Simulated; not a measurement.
## Random rutile alloy of IrO2 and SiO2 (96 atoms): a reference run and its variants

The cell holds 96 atoms: 20 Si, 64 O and 12 Ir. Its edges and angles: a = 8.597 Å, b = 8.597 Å, c = 11.394 Å, α = 90.0°, β = 90.0°, γ = 90.0°. It derives from IrO2 (rutile) and SiO2, repeated 2×2×4. Rutile IrO2, 2 x 2 x 4 conventional cells, 20 of 32 Ir sites given to Si at random (x = 0.625), lattice by Vegard's rule (cell 4.299, 4.299, 2.848, 90, 90, 90); every coordinate displaced by a Gaussian of 0.07 Å.

Geometry: as in the input.

Reference run: Kohn-Sham DFT, PBE, PAW (set soft_2), plane waves, cutoff 420 eV, k-mesh 2×2×1, fermi-dirac smearing of 0.025 eV.

* r.m.s. force component: 3.627 eV/Å
* pressure: 33.43 GPa
* spacing of highest filled and lowest empty level: 0.0293 eV
* SCF cycles: 15
* time: 45 s on 8 threads of Arm Neoverse V2, shared host

**Question.** The same geometry is run again with each of these changes. How far do the results move, and how long does each run take?
- functional PBEsol
- accuracy high
- Γ point alone
- dispersion D3(BJ)+ATM
- own harder PAW set (930 eV)
- support functions medium
- cutoff 600 eV
- k-mesh 3×3×2
- hamiltonian.xc = "lda", scf.mixing.algorithm = "msr1" and scf.mixing.beta = 0.2

Differences are against the plane-wave reference (Kohn-Sham DFT, PBE, PAW (set soft_2), plane waves), whose r.m.s. force component is 3.63 eV/Å. Energies are set beside the reference only for runs with its functional, potentials and electron count. The program adds a Pulay correction for the finite basis to its stress, so pressure follows the cutoff otherwise than in a code without one. Times are for 8 threads of Arm Neoverse V2, shared host. The reference's time includes the DOS, ELF and grids, which some other runs skip.

```csv
run,"Δ force, r.m.s. (meV/Å)",share of r.m.s. force (%),Δ energy (meV/atom),Δ pressure (GPa),cycles,time,host memory (GiB)
reference,-,-,-,-,15,45 s,6.2
functional PBEsol,114,3.13,-,-8.45,15,40 s,6.1
accuracy high,0.028,8.0e-4,0,0,19,46 s,6.2
Γ point alone,81.6,2.25,4.30,-0.0435,17,9.3 s,1.4
dispersion D3(BJ)+ATM,2.58,0.0711,-,-3.83,15,41 s,6.2
own harder PAW set (930 eV),7.27,0.200,-,0.0256,20,3.5 min,12
support functions medium,2.79,0.0769,-5.92,-0.0333,16,1.7 min,2.6
cutoff 600 eV,2.10,0.058,-4.58,-0.0238,15,66 s,9.9
k-mesh 3×3×2,20.2,0.557,0.231,0.0169,15,3.1 min,9.8
"hamiltonian.xc = "lda", scf.mixing.algorithm = "msr1" and scf.mixing.beta = 0.2",184,5.08,-,-15.9,25,46 s,6.0
```

Among the changes of functional, dispersion, potentials or spin set against this reference that can be judged, functional PBEsol moves the forces most, by 114 meV/Å r.m.s. (3.1 %). Left aside here: hamiltonian.xc = "lda", scf.mixing.algorithm = "msr1" and scf.mixing.beta = 0.2 (184 meV/Å). Among numerical settings the force difference runs from 0.028 meV/Å (accuracy high) to 82 meV/Å (Γ point alone). At 96 atoms the run with support functions medium takes roughly 2.2 times the time of plane waves (whose run also made extra analyses, so the like-for-like ratio is larger), in 16 SCF cycles against 15. In energy the support functions at preset levels lie below plane waves at 420 eV. Their grid holds more waves than that cutoff, so part of the difference is likely the reference's own basis error. The main run has no spin polarisation, so moments on Ir can't form in it, and no Hubbard term.

[Logs are printed without paths, hosts, clocks, repeated set-up lines and the standing remarks that a program may print on its own settings, such as how far it seeks lower states.]

[Hosts, paths, dates, database ids (printed as entryN), source tags and the programs' standing remarks are cut or masked in the printed files.]
